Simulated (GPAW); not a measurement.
**STM contrast on 1T-NiTe2 monolayer**

Aim: Tersoff-Hamann images of 1T-NiTe2 monolayer at several biases.

Method: GPAW, PAW setups; layer in a repeated cell with vacuum, relaxation of atoms and in-plane cell, in the first sound run; inputs show where later runs differ, in GPAW 26.7.0.

### Step 1. The structure

The cell holds 3 atoms: 2 Te and 1 Ni. Cell: a = 3.780 Å, b = 3.780 Å, c = 20.504 Å, α = 90.0°, β = 90.0°, γ = 120.0°. Vacuum lies along c.

### Step 2. Relaxing the atoms

Forces are removed first; all later runs use this geometry.

run.py

```python
import json
import numpy as np
from ase import Atoms
from ase.filters import FrechetCellFilter
from ase.optimize import BFGS
from gpaw import GPAW, PW

slab = Atoms(
    ['Te', 'Ni', 'Te'],
    positions=[
        [1.89000, 1.09119, 9.00000],
        [0.00000, 0.00000, 10.25198],
        [-0.00000, 2.18238, 11.50396]],
    cell=[[3.78, 0.0, 0.0], [-1.89, 3.27358, 0.0], [0.0, 0.0, 20.504]],
    pbc=[True, True, True])

slab.calc = GPAW(mode=PW(600), xc='PBE', kpts={'size': (9, 9, 1), 'gamma': True},
                 occupations={'name': 'fermi-dirac', 'width': 0.05}, nbands='160%',
                 convergence={'density': 1e-05}, maxiter=200,
                 symmetry={'tolerance': 1e-3}, txt='slab.txt')
result = {}
# The in-plane cell is free; stress needs a cell that repeats along all three vectors
path = []
opt = BFGS(FrechetCellFilter(slab, mask=[1, 1, 0, 0, 0, 1]), maxstep=0.2)
opt.attach(lambda: path.append((slab.get_potential_energy(), slab.positions.tolist(), slab.get_forces().tolist())))
result['relaxed'] = bool(opt.run(fmax=0.02, steps=45))
result['path'] = path
result['cell'] = slab.cell.tolist()
print('in-plane lattice', slab.cell.cellpar().round(4)[[0, 1, 5]])
energy = slab.get_potential_energy()
fermi = slab.calc.get_fermi_level()
v = slab.calc.get_electrostatic_potential().mean((0, 1)) - fermi
n = slab.calc.get_pseudo_density().mean((0, 1))
L = slab.cell[2, 2]
z = np.arange(len(v)) * L / len(v)
low, high = slab.positions[:, 2].min(), slab.positions[:, 2].max()
below, above = np.interp([low - 6.8, high + 6.8], z, v)
slopes = [np.interp(x, z, np.gradient(v, z)) for x in (low - 6.8, high + 6.8)]
eps = np.array([[slab.calc.get_eigenvalues(k, s) for k in range(len(slab.calc.get_ibz_k_points()))]
                for s in range(slab.calc.get_number_of_spins())]) - fermi
top, bottom = eps[eps < 0].max(), eps[eps > 0].min()
dipole = slab.get_dipole_moment()[2]
print(f'energy {energy:.4f} eV, Fermi level {fermi:.4f} eV, dipole {dipole:.5f} e A')
print(f'potential 6.8 A off the faces, from the Fermi level: lower {below:.4f} eV, upper {above:.4f} eV')
print(f'slope of the potential there: lower {slopes[0]:.5f}, upper {slopes[1]:.5f} eV/A')
print(f'nearest levels on the mesh: {top:.4f} and {bottom:.4f} eV')
print('magnetic moment', round(slab.get_magnetic_moment(), 3))
result.update(energy=energy, fermi=fermi, dipole=dipole, below=below, above=above, slopes=slopes, edges=[top, bottom],
              z=z.tolist(), v=v.tolist(), n=n.tolist(), positions=slab.positions.tolist(),
              forces=slab.get_forces(apply_constraint=False).tolist(), moments=slab.get_magnetic_moments().tolist())
json.dump(result, open('result.json', 'w'))
```

Started as:

```console
$ OMP_NUM_THREADS=1 OPENBLAS_NUM_THREADS=1 python run.py
```

The program printed:

```text
Step          Energy          fmax
BFGS:    0      -14.098584        1.012054
BFGS:    1      -14.139088        0.769839
BFGS:    2      -14.192758        0.146880
BFGS:    3      -14.193898        0.089288
BFGS:    4      -14.194512        0.108501
BFGS:    5      -14.195993        0.122519
BFGS:    6      -14.197825        0.106552
BFGS:    7      -14.200477        0.065395
BFGS:    8      -14.185823        0.197049
BFGS:    9      -14.201590        0.037155
BFGS:   10      -14.202151        0.019208
in-plane lattice [  3.7636   3.7636 120.    ]
energy -14.1940 eV, Fermi level -1.1286 eV, dipole -0.00103 e A
potential 6.8 A off the faces, from the Fermi level: lower 4.4643 eV, upper 4.4655 eV
slope of the potential there: lower -0.00020, upper -0.00041 eV/A
nearest levels on the mesh: -0.0531 and 0.0694 eV
magnetic moment 0.0
```

It took 8.4 min on 1 thread of Arm Neoverse V2, shared host; peak memory 0.44 GiB.

This run has no spin polarisation, although Ni can carry a moment.

This step gave:

```yaml
dipole_along_the_normal: -0.001035 e·Å
levels_nearest_the_fermi_level_on_the_mesh: -0.05312, 0.06936 eV from the Fermi level
```

Electrostatic potential energy of an electron (without an applied field's), less the Fermi level, planar mean against z:

```
z (Å)  electrostatic potential energy of an electron (without an applied field's), less the Fermi level, planar mean (eV)
  0.0                                                                                                                4.46
  0.5                                                                                                                4.46
  1.0                                                                                                                4.46
  1.5                                                                                                                4.46
  2.0                                                                                                                4.46
  2.5                                                                                                                4.46
  3.0                                                                                                                4.46
  3.5                                                                                                                4.46
  4.0                                                                                                                4.46
  4.5                                                                                                                4.46
  5.0                                                                                                                4.46
  5.5                                                                                                                4.46
  6.0                                                                                                                4.44
  6.5                                                                                                                4.37
  7.0                                                                                                                4.10
  7.5                                                                                                                3.10
  8.0                                                                                                              -0.609
  8.5                                                                                                               -11.4
  9.0                                                                                                               -17.5
  9.5                                                                                                               -7.53
 10.0                                                                                                               -7.10
 10.5                                                                                                               -7.13
 11.0                                                                                                               -7.48
 11.5                                                                                                               -17.5
 12.0                                                                                                               -11.5
 12.5                                                                                                              -0.655
 13.0                                                                                                                3.09
 13.5                                                                                                                4.10
 14.0                                                                                                                4.37
 14.5                                                                                                                4.44
 15.0                                                                                                                4.46
 15.5                                                                                                                4.46
 16.0                                                                                                                4.47
 16.5                                                                                                                4.47
 17.0                                                                                                                4.47
 17.5                                                                                                                4.47
 18.0                                                                                                                4.47
 18.5                                                                                                                4.47
 19.0                                                                                                                4.47
 19.5                                                                                                                4.47
 20.0                                                                                                                4.46
```

The pseudo valence density, planar mean oscillates, so the rows of the table below give means over windows of 1 Å about each position, cut where the curve ends. Its maxima inside the range that stand out by 2 % of the span (Å: e/Å³): 8.4: 0.265, 10.3: 1.79, 12.1: 0.265. Its minima: 8.9: 0.105, 11.6: 0.105.

Pseudo valence density, planar mean against z; means over each step:

z (Å), pseudo valence density, planar mean (e/Å³) and a bar:
```
        5       0.00 
        6       0.00 
        7       0.02 #
        8       0.17 #####
        9       0.22 ######
       10       1.10 ##############################
       11       0.50 ##############
       12       0.19 #####
       13       0.07 ##
       14       0.00 
       15       0.00 
       16       0.00
```

The relaxation lowered the energy of the cell by 0.100 eV (energies extrapolated to zero smearing; the optimiser's log prints free energies). The largest force left on a free atom is 0.011 eV/Å.

(Part 1 of 2 ends here.)

[Logs are printed without paths, hosts, clocks, repeated set-up lines and the standing remarks that a program may print on its own settings, such as how far it seeks lower states.]

[Hosts, paths, dates, database ids (printed as entryN), source tags and the programs' standing remarks are cut or masked in the printed files.]
